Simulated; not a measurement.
# Quasiparticle gap of Ge3F2 (fluorine-terminated (110) film, 3 layers), part 2 of 2

Wanted: the gap of Ge3F2 (fluorine-terminated (110) film, 3 layers) with a many-body correction, and the time that it takes.

PBEsol, then G0W0 on it, plane waves, PAW. Known limits of the many-body steps: finite bands, screening cutoff and k mesh; no spin-orbit coupling in G0W0.

So far. Step 3 (The PBEsol band structure): Over mesh and path the gap is 0.581 eV, from k = Γ to k = (0.000, 0.350, 0.000). The least direct gap found is 0.939 eV, at k = (0.000, 0.100, 0.000). The program's warnings for this run: xc potential rough in thin density.

In doubt: masses and optical values from hybrid runs of this build are listed as unsure (in some of the runs), which bears on the screening that GW takes from such a start.

### 4. One-shot GW

G0W0 replaces the xc potential by a self-energy built once from the orbitals of the start. Levels are corrected in the window of bands that the input names, at points of the mesh.

This step: G0W0 on PBEsol, plane waves, PAW; PAW set soft_1.

The input, input.yaml:

```yaml
crystal:
  lattice:
    - [4.000810168, 0.0, 0.0]
    - [0.0, 5.658, 0.0]
    - [0.0, 0.0, 36.8]
  atoms:
    - { symbol: Ge, position: [0.0, 0.0031341128, 0.4458517281] }
    - { symbol: Ge, position: [0.0, 0.7493803981, 0.5] }
    - { symbol: Ge, position: [0.5, 0.5006196019, 0.5] }
    - { symbol: Ge, position: [0.5, 0.2468658872, 0.4458517281] }
    - { symbol: Ge, position: [0.0, 0.0031341128, 0.5541482719] }
    - { symbol: Ge, position: [0.5, 0.2468658872, 0.5541482719] }
    - { symbol: F, position: [0.0, 0.8189139309, 0.4079086255] }
    - { symbol: F, position: [0.5, 0.4310860691, 0.4079086255] }
    - { symbol: F, position: [0.0, 0.8189139309, 0.5920913745] }
    - { symbol: F, position: [0.5, 0.4310860691, 0.5920913745] }
  periodic: [true, true, false]
kpoints:
  mp_grid: { grid: [4, 4, 1] }
hamiltonian:
  xc: pbesol
  pseudopotentials: { kind: paw, paw: { folder: soft_1 }, xc_functional: pbe }
scf:
  occupations: { method: fixed }
  convergence: { dr2_threshold: 1.0e-10 }
gw:
  n_empty_bands: 1228
  ecut_chi: 75.0
  qp_bands: [v3, c3]
  qp_kpoints: band_edges
  screening: { model: contour_deformation }
```

On the command line:

```bash
> dft run input.yaml --threads 3 --pin off --max-ram 92160MiB --backend cuda --events-out ev --progress --plain --runs-dir out --devices 1 --max-vram 13GiB
```

Numbers of over 12 decimals in the logs are rounded to 6 here.

Output:

```text
GPUs: using 1 of 1 available (devices: 1).
[...]
GPU FFT provider: cuFFT
GPU libraries: cuBLAS 13.8.2, cuFFT 12.4.0, cuSOLVER 12.3.4
Crystal: 10 atoms, lattice volume = 833.026 Å³
Basis set: ecut = 420 eV, 16365 PW (Γ)
Bands: 68, of which v1, the nominal top of the filled ones, is band 56 counted from 1 (55 counted from 0)
Symmetry: 8 space group operations
[...]
k-points: 9 of 16
[...]
GPU buffer pool allocated for 270000 grid points (all kernels)
[...]
SCF iter   1: F=—  HF=-28724.721005 eV  |F-HF|=—  |Δ(HF+E_count)|=         —  Δρ=3.65e-2  dr2=1.10e1  ethr=3.10e-3  ⟨swp⟩=5.4  Hψ=2510  notcnv=0  defer=83
[...]
SCF iter  12: F=-28721.944605 eV  HF=-28721.944605 eV  |F-HF|=5.57e-10  |Δ(HF+E_count)|=  1.64e-10  Δρ=5.03e-8  dr2=2.71e-11  ethr=1.00e-12  ⟨swp⟩=19.4  Hψ=3306  notcnv=0
SCF 1 converged in 12 iterations: F = -28721.944605 eV  dr2 = 2.71e-11
[...]
the band table was solved once the SCF had ended and its energy, with any forces and stress, was formed, with the checks that follow a solve (3019 applications of the Hamiltonian). They found nothing against the state; the energy, forces and stress were not computed again (output.eigenvalues in the input reference)
[...]
G₀W₀ screening: q 1/9
[... further progress lines ...]
SCF converged after 12 iterations
Free energy (F): -28721.944605 eV
[...]
Internal energy: -28721.944605 eV  (E = F + TS)
E sigma→0 (E₀):  -28721.944605 eV
Fermi energy:    -6.777018 eV
[...]
--- Band table (eV; the first three rows and the last of 9) ---
  k-point 0: bands = [... 52 lower, -8.9310, -8.5611, -7.5357, -6.7770, -5.8384, -5.5608, -5.0060, -4.6385, ... 8 higher]
  k-point 1: bands = [... 52 lower, -8.7313, -8.3075, -7.4967, -7.2493, -6.1703, -5.2322, -5.2209, -4.3306, ... 8 higher]
  k-point 2: bands = [... 52 lower, -8.3417, -7.8589, -7.6152, -7.4576, -6.1702, -5.5378, -5.0304, -4.1287, ... 8 higher]
  k-point 8: bands = [... 52 lower, -8.8030, -8.8030, -8.6961, -8.6961, -5.2495, -5.2495, -3.3494, -3.3494, ... 8 higher]
  ° read free of the cell's end (the report's vacuum.weakly_bound_levels)
--- G₀W₀: contour deformation, 7 samples at zero and on the imaginary axis and 1 off it, 16 q-points, 1228 empty bands' worth ---
  eigenvalues of the whole cell's RPA ε∞ on this k-mesh (on a slab, of 1 + 4πα/V) = 1.1707, 2.4674, 11.8152; static W/v taken at q = 0 is 0.387799
  gw.qp_kpoints: band_edges: 5 of 9 stored k-points solved, in 1 pass; an edge of the gap read off the rows below is read off those points alone
    valence top: of the k-points left out ik 5 came nearest to being solved in a further pass, in band 56 (counted from 1, as in the quasiparticle table): it holds the edge there only if its correction is more favourable than any solved in that band by at least 1.117 eV; those differ by 0.130 eV
    conduction bottom: of the k-points left out ik 3 came nearest to being solved in a further pass, in band 57 (counted from 1, as in the quasiparticle table): it holds the edge there only if its correction is more favourable than any solved in that band by at least 0.538 eV; those differ by 0.403 eV
    ik  band        ε_KS         Σx   Σc(E_QP)       V_xc       Z   E_QP_lin       E_QP  E_QP is
     0    54     -8.5611   -16.2798     1.5159   -14.3939  0.6883    -8.9442    -8.9310  root
     0    55     -7.5357   -18.0254     1.9174   -15.6576  0.6804    -8.0087    -7.9860  root
     0    56     -6.7770   -16.7414     1.1683   -15.2062  0.6987    -7.1558    -7.1439  root
     0    57     -5.8384   -14.1268    -3.4842   -18.3700  0.6986    -5.0084    -5.0793  root
     0    58     -5.5608    -7.4452    -3.7244   -11.4519  0.7063    -5.2718    -5.2784  root
     0    59     -5.0060    -7.9587    -3.6254   -11.9318  0.7035    -4.6482    -4.6584  root
     1    54     -8.3075   -18.5813     2.1205   -16.0430  0.6804    -8.7414    -8.7254  root
     1    55     -7.4967   -18.2139     1.9405   -15.8170  0.6848    -7.9742    -7.9532  root
     1    56     -7.2493   -16.8717     1.4170   -15.0564  0.6931    -7.6621    -7.6476  root
     1    57     -6.1703   -10.9893    -3.4168   -14.9176  0.7040    -5.6290    -5.6588  root
     1    58     -5.2322    -9.9673    -3.5197   -13.9374  0.7008    -4.7623    -4.7817  root
     1    59     -5.2209    -8.2810    -3.6993   -12.3306  0.7032    -4.8594    -4.8706  root
     2    54     -7.8589   -18.2356     2.1230   -15.6323  0.6771    -8.3649    -8.3393  root
     2    55     -7.6152   -18.0480     1.7870   -15.8628  0.6896    -8.0276    -8.0134  root
     2    56     -7.4576   -18.3993     1.9690   -15.9721  0.6860    -7.9367    -7.9158  root
     2    57     -6.1702    -9.9966    -3.3760   -13.7787  0.7027    -5.7486    -5.7642  root
     2    58     -5.5378   -11.1257    -3.4879   -15.1536  0.7025    -4.9660    -4.9977  root
     2    59     -5.0304    -7.9959    -3.6402   -11.9520  0.7006    -4.7056    -4.7145  root
     6    54     -9.5799   -19.7415     3.1923   -15.9726  0.6707   -10.2046   -10.1565  root
     6    55     -8.4031   -19.0377     2.4807   -16.0605  0.6777    -8.9255    -8.8996  root
     6    56     -8.4031   -19.0377     2.4807   -16.0605  0.6777    -8.9255    -8.8996  root
     6    57     -5.1131    -8.9108    -3.5599   -12.8263  0.7003    -4.7459    -4.7574  root
     6    58     -5.1131    -8.9108    -3.5599   -12.8263  0.7003    -4.7459    -4.7574  root
     6    59     -4.4752    -8.4935    -3.6658   -12.5081  0.7022    -4.1158    -4.1264  root
     8    54     -8.8030   -19.1429     2.7181   -15.9027  0.6701    -9.3556    -9.3251  root
     8    55     -8.6961   -17.1936     1.8756   -14.9035  0.6816    -9.1271    -9.1106  root
     8    56     -8.6961   -17.1936     1.8756   -14.9035  0.6816    -9.1271    -9.1106  root
     8    57     -5.2495   -11.3573    -3.3755   -15.2331  0.6990    -4.7237    -4.7492  root
     8    58     -5.2495   -11.3573    -3.3755   -15.2331  0.6990    -4.7237    -4.7492  root
     8    59     -3.3494    -8.0549    -4.0696   -12.5130  0.6878    -2.9461    -2.9610  root
```

Run time: 1.8 min. Hardware: 1 × NVIDIA H100 80GB HBM3 (shared by 6 runs) with 3 threads of AMD EPYC 7R13 (Zen 3), shared host; peak memory 6.9 GiB.

Numbers from this step:

```yaml
bands_summed: 1284
plane_waves_in_the_screening_matrix: 1193
q_points_in_the_mesh: 16
g0w0_gap_over_the_corrected_points: 1.380 eV
k_of_the_valence_top: 0, 0, 0
k_of_the_conduction_bottom: 0, -0.5, 0
starting_gap_on_the_mesh: 0.6067 eV
z_at_the_valence_top: 0.6987
z_at_the_conduction_bottom: 0.7027
least_direct_g0w0_gap_over_the_corrected_points: 1.865 eV
```

Over 5 of 9 irreducible mesh points the G0W0 gap is 1.380 eV, from k = Γ to k = (0.000, -0.500, 0.000). The PBEsol gap of this run on the mesh is 0.607 eV. The two states that bound the G0W0 gap lie that far apart at the start, so the correction of the gap is 1.380 − 0.607 = +0.773 eV. The start of this run differs from the step before in mesh (6×4×1 and 4×4×1).

Labels follow the order of the start: v1 is the top filled band, c1 the lowest empty one; levels that stay degenerate share a row, the window can cut a multiplet, doubted levels are not marked in this list, bands outside the window were not corrected, and the list may be a part of the corrected levels. The levels before and after the correction (eV, zero at the valence-band top of each column):

|  | conduction bottom | valence top |
| --- | --- | --- |
| Kohn-Sham | 0.61 | 0.00 |
| G0W0 | 1.38 | 0.00 |

```
                   level  occupation  energy (eV)
Kohn-Sham           Γ v3           2       -1.784
Kohn-Sham           Γ v2           2       -0.759
Kohn-Sham           Γ v1           2        0.000
Kohn-Sham           Γ c1           0        0.939
Kohn-Sham           Γ c2           0        1.216
Kohn-Sham           Γ c3           0        1.771
Kohn-Sham  (0 -0.5 0) v3           2       -1.082
Kohn-Sham  (0 -0.5 0) v2           2       -0.838
Kohn-Sham  (0 -0.5 0) v1           2       -0.681
Kohn-Sham  (0 -0.5 0) c1           0        0.607
Kohn-Sham  (0 -0.5 0) c2           0        1.239
Kohn-Sham  (0 -0.5 0) c3           0        1.747
     G0W0           Γ v3           2       -1.787
     G0W0           Γ v2           2       -0.842
     G0W0           Γ v1           2        0.000
     G0W0           Γ c1           0        2.065
     G0W0           Γ c2           0        1.865
     G0W0           Γ c3           0        2.485
     G0W0  (0 -0.5 0) v3           2       -1.195
     G0W0  (0 -0.5 0) v2           2       -0.870
     G0W0  (0 -0.5 0) v1           2       -0.772
     G0W0  (0 -0.5 0) c1           0        1.380
     G0W0  (0 -0.5 0) c2           0        2.146
     G0W0  (0 -0.5 0) c3           0        2.429
```

The parts of the quasiparticle energy for the two states that bound the G0W0 gap, in eV on the run's own scale (QP = start + Σx + Σc − Vxc, with Σc at the quasiparticle energy):

```
             edge                       k  band   start       Σx      Σc      Vxc      Z      QP
      valence top                       Γ    56  −6.777  −16.741   1.168  −15.206  0.699  −7.144
conduction bottom  (0.000, -0.500, 0.000)    57  −6.170   −9.997  −3.376  −13.779  0.703  −5.764
```

### 5. Spin-orbit coupling

This run has two-component orbitals with spin-orbit coupling.

This step: DFT, PBEsol with spin-orbit coupling, plane waves, PAW; PAW set soft_1.

input.yaml: that of step 4 with these lines changed.

```diff
@@ -18,14 +18,28 @@
 kpoints:
-  mp_grid: { grid: [4, 4, 1] }
+  mp_grid: { grid: [6, 4, 1] }
+  band_path:
+    path:
+      - [0.0, 0.0, 0.0]
+      - [0.5, 0.0, 0.0]
+      - [0.5, 0.5, 0.0]
+      - [0.0, 0.5, 0.0]
+      - [0.0, 0.35, 0.0]
+      - [0.0, 0.1, 0.0]
+    npoints: 1
 hamiltonian:
   xc: pbesol
-  pseudopotentials: { kind: paw, paw: { folder: soft_1 }, xc_functional: pbe }
+  pseudopotentials: { kind: paw_fr, paw: { folder: soft_1 }, xc_functional: pbe }
 scf:
-  occupations: { method: fixed }
-  convergence: { dr2_threshold: 1.0e-10 }
-gw:
-  n_empty_bands: 1228
-  ecut_chi: 75.0
-  qp_bands: [v3, c3]
-  qp_kpoints: band_edges
-  screening: { model: contour_deformation }
+  occupations: { method: fermi_dirac, width: 0.02 }
+  n_extra_bands: 14
+magnetization:
+  noncollinear: true
+  spin_orbit: true
+output:
+  eigenvalues: true
+  forces: true
+  stress: true
+  write_density: true
+  write_potential: true
+  elf: true
+  volumetric_format: npy
```

Output:

```text
[...]
GPUs: using 1 of 1 available (devices: 1).
[...]
non-collinear run that drives no moment, with spin-orbit: no starting moment large enough to seed its density (crystal.atoms[].spin), no starting occupations that ask for one, no magnetisation constraint and no magnetic field, so the semilocal B_xc is pinned to zero
[...]
GPU FFT provider: cuFFT
GPU libraries: cuBLAS 13.8.2, cuFFT 12.4.0, cuSOLVER 12.3.4
Crystal: 10 atoms, lattice volume = 833.026 Å³
Basis set: ecut = 420 eV, 16365 PW (Γ), exchange–correlation on 54×80×500 points (8 copies of the dense FFT grid, shifted against one another)
Bands: 126, of which v1, the nominal top of the filled ones, is band 112 counted from 1 (111 counted from 0)
Symmetry: 8 space group operations + 8 with time reversal
[...]
k-points: 12 of 24
Projection manifold: j_resolved (fully-relativistic pseudo-atomic orbitals)
[...]
GPU buffer pool allocated for 270000 grid points (all kernels)
[...]
SCF iter   1: F=—  HF=-28725.430678 eV  |F-HF|=—  |Δ(HF+E_count)|=         —  Δρ=3.64e-2  dr2=1.09e1  dr2_m=0.00e0 (ungated)  ethr=3.10e-3  |M|=0.00e0 ∫|m|=0.00e0 μB  |m|>n=0.0e0 m-floor=0.0e0 τ_xc=0.0e0  β_m=0.30  ⟨swp⟩=8.4  Hψ=4371  notcnv=0  defer=10
[...]
spin=Noncollinear: Resta preconditioning applied to the charge; magnetization (m_x, m_y, m_z) channels mix plain (no charge-response kernel on spin).
[...]
site 7: m = (+0.0000, +0.0000, +0.0000) μB, |m| = 0.0000 μB  (R = 0.72 Å)
  site 8: m = (+0.0000, +0.0000, +0.0000) μB, |m| = 0.0000 μB  (R = 0.72 Å)
  site 9: m = (+0.0000, +0.0000, +0.0000) μB, |m| = 0.0000 μB  (R = 0.72 Å)
Free energy (F): -28722.656268 eV
[...]
Internal energy: -28722.656268 eV  (E = F + TS)
E sigma→0 (E₀):  -28722.656268 eV
Entropy (-TS):   -0.000000 eV (-0.000 meV/atom)
Fermi energy:    -6.492292 eV
[...]
--- Forces (eV/Å), atoms counted from 1 ---
  atom   1  Ge    -0.00000000    -0.00376049     0.00151993
  atom   2  Ge    -0.00000000     0.00370753     0.00000000
  atom   3  Ge     0.00000000    -0.00370753    -0.00000000
  atom   4  Ge     0.00000000     0.00376049     0.00151993
  atom   5  Ge    -0.00000000    -0.00376049    -0.00151993
  atom   6  Ge     0.00000000     0.00376049    -0.00151993
  atom   7  F     -0.00000000    -0.00006652    -0.00102125
  atom   8  F      0.00000000     0.00006652    -0.00102125
  atom   9  F     -0.00000000    -0.00006652     0.00102125
  atom  10  F      0.00000000     0.00006652     0.00102125
  max |Σ_I F_I| component: 8.67e-19 eV/Å
--- 2D stress c σ (N/m, compression-positive) ---
        2.452804      -0.000000       0.000000
       -0.000000       0.629640       0.000000
        0.000000       0.000000       0.000000
  P = ½ c Tr σ = 1.5412 N/m
--- Band table (eV; the first three rows and the last of 12) ---
  k-point 0: bands = [... 108 lower, -7.5468, -7.5468, -6.7887, -6.7887, -5.8429, -5.8429, -5.5649, -5.5649, ... 10 higher]
  k-point 1: bands = [... 108 lower, -7.5058, -7.5058, -7.2594, -7.2594, -6.1742, -6.1742, -5.2416, -5.2416, ... 10 higher]
  k-point 2: bands = [... 108 lower, -7.6376, -7.6376, -7.4523, -7.4523, -6.1734, -6.1734, -5.5417, -5.5417, ... 10 higher]
  k-point 11: bands = [... 108 lower, -8.6862, -8.6862, -8.6862, -8.6862, -5.2581, -5.2581, -5.2581, -5.2581, ... 10 higher]
[key lines of the parts left out:]
SCF converged after 9 iterations
Magnetization: |M| = 0.0000 μB,  M = (+0.0000, +0.0000, +0.0000) μB
```

Wall time 12 s (1 × NVIDIA H100 80GB HBM3 (shared by 6 runs) with 3 threads); peak memory 2.3 GiB.

This step gave:

| Property | Result |
| --- | --- |
| gap | 0.5818 eV |
| valence top at | Γ |
| conduction bottom at | k = (0.000, 0.350, 0.000) |
| least direct gap | 0.9409 eV |
| cell height | 36.8 Å |
| thickness between outer atoms | 6.778 Å |
| ionisation potential (top face) | 6.789 eV |
| electron affinity (top face) | 6.207 eV |

Over mesh and listed points the gap is 0.582 eV, from k = Γ to k = (0.000, 0.350, 0.000). The least direct gap found is 0.941 eV, at k = (0.000, 0.100, 0.000). PBEsol+SOC against PBEsol: 0.582 − 0.581 = +0.001 eV, with the same mesh, set of files (read in its fully relativistic form for the spin-orbit run) and cutoff, and both edges at the same k points. The spin-orbit run sees mesh and listed points alone, so its gap is an upper bound: the coupling can move an edge off these points, and the change over the zone, its sign included where it is small, is not known. The program's warnings for this run: xc potential rough in thin density.

### 6. The runs together

Each gap is the least one over the points named; times are wall times on shared hosts, not benchmarks. A G0W0 time includes the run's own self-consistent start. Runs with listed points see these and the mesh alone, so an edge that moves elsewhere is missed. Rows marked * are further runs, not shown as steps, whose inputs differ from the G0W0 step on the same start in the columns given; solver thresholds can differ too.

| level | mesh | files, cutoff | bands summed, screening | points | gap (eV) | valence top | conduction bottom | least direct gap (eV) | time |
| --- | --- | --- | --- | --- | --- | --- | --- | --- | --- |
| PBEsol | 6×4×1 | soft_1 PAW, 420 eV | - | mesh and path | 0.581 | Γ | (0.000, 0.350, 0.000) | 0.939 | 10 s |
| PBEsol+SOC | 6×4×1 | soft_1 PAW, 420 eV | - | mesh and listed points | 0.582 | Γ | (0.000, 0.350, 0.000) | 0.941 | 12 s |
| G0W0@PBEsol* | 4×4×1 | soft_1 PAW, 420 eV | 552, 41 eV | all 9 irreducible mesh points | 1.237 | Γ | (0.000, -0.500, 0.000) | 1.729 | 53 s |
| G0W0@PBEsol | 4×4×1 | soft_1 PAW, 420 eV | 1284, 75 eV | 5 of 9 irreducible mesh points | 1.380 | Γ | (0.000, -0.500, 0.000) | 1.865 | 1.8 min |

### 7. Summary of results

```yaml
pbesol_gap_over_mesh_and_path: 0.581 eV, from k = Γ to k = (0.000, 0.350, 0.000)
g0w0_pbesol_gap_over_5_of_9_irreducible_mesh_points: 1.380 eV, from k = Γ to k = (0.000, -0.500, 0.000)
pbesol_soc_gap_over_mesh_and_listed_points: 0.582 eV
gw_settings: 4×4×1 mesh, 1228 empty bands, screening to 75 eV, PAW set soft_1 files
known_limits: finite bands, screening cutoff and k mesh; no spin-orbit coupling in G0W0
```

**Reading.** Over 5 of 9 irreducible mesh points the G0W0 gap is 1.380 eV, from k = Γ to k = (0.000, -0.500, 0.000). The PBEsol gap of this run on the mesh is 0.607 eV. The two states that bound the G0W0 gap lie that far apart at the start, so the correction of the gap is 1.380 − 0.607 = +0.773 eV. The valence state moves by −7.144 − (−6.777) = −0.367 eV and the conduction state by −5.764 − (−6.170) = +0.406 eV, on the run's own scale; with 552 bands the edge states move by −0.086 and +0.544 eV, so the split between the edges depends on the bands and cutoff. Over mesh and path, PBEsol puts the conduction bottom at k = (0.000, 0.350, 0.000), where no G0W0 correction was computed. The G0W0 gap over the whole zone is therefore not known from this run; at its settings it can only be equal to or under the 1.380 eV found, and no correction is carried over from another point. For the start itself the gap is 0.581 eV over mesh and path and 0.607 eV on the mesh of the G0W0 run, in runs that differ in mesh (6×4×1 and 4×4×1). From 552 bands and 41 eV to 1284 bands and 75 eV the gap moves by 1.380 − 1.237 = +0.143 eV; bands and screening cutoff rise together, so their parts are not told apart. Two runs can't test a law of convergence, so the limit is not known. G0W0 on other starts in this series, not shown as steps and not all at these settings: 1.943 eV on HSE06 (4×4×1, soft_1 PAW, 627 bands, 45 eV). PBEsol+SOC against PBEsol: 0.582 − 0.581 = +0.001 eV, with the same mesh, set of files (read in its fully relativistic form for the spin-orbit run) and cutoff, and both edges at the same k points. The spin-orbit run sees mesh and listed points alone, so its gap is an upper bound: the coupling can move an edge off these points, and the change over the zone, its sign included where it is small, is not known. What spin-orbit coupling does to the G0W0 levels was not computed, so no sum with the G0W0 gap is formed. The G0W0 runs are scalar-relativistic. No pair of G0W0 runs that differ in the mesh alone is shown (4×4×1 is a supercell whose nearest images lie 16 Å apart), so the error from the mesh is not known here. G0W0 is shown with one set of atomic data (soft_1 PAW), so the error from the files is not known here.

[Paths, hosts, dates, memory and timing lines, banners, echoed tables and standing remarks are left out of the program output.]

[Logs are printed without paths, hosts, clocks, repeated set-up lines and the standing remarks that a program may print on its own settings, such as how far it seeks lower states.]

[Runs of the session that timed out or met a known fault of the program may be left out.]

[Cells called generated may have been cut or substituted from an entry of the Crystallography Open Database or the Materials Project.]

[Hosts, paths, dates, database ids (printed as entryN), source tags and the programs' standing remarks are cut or masked in the printed files.]
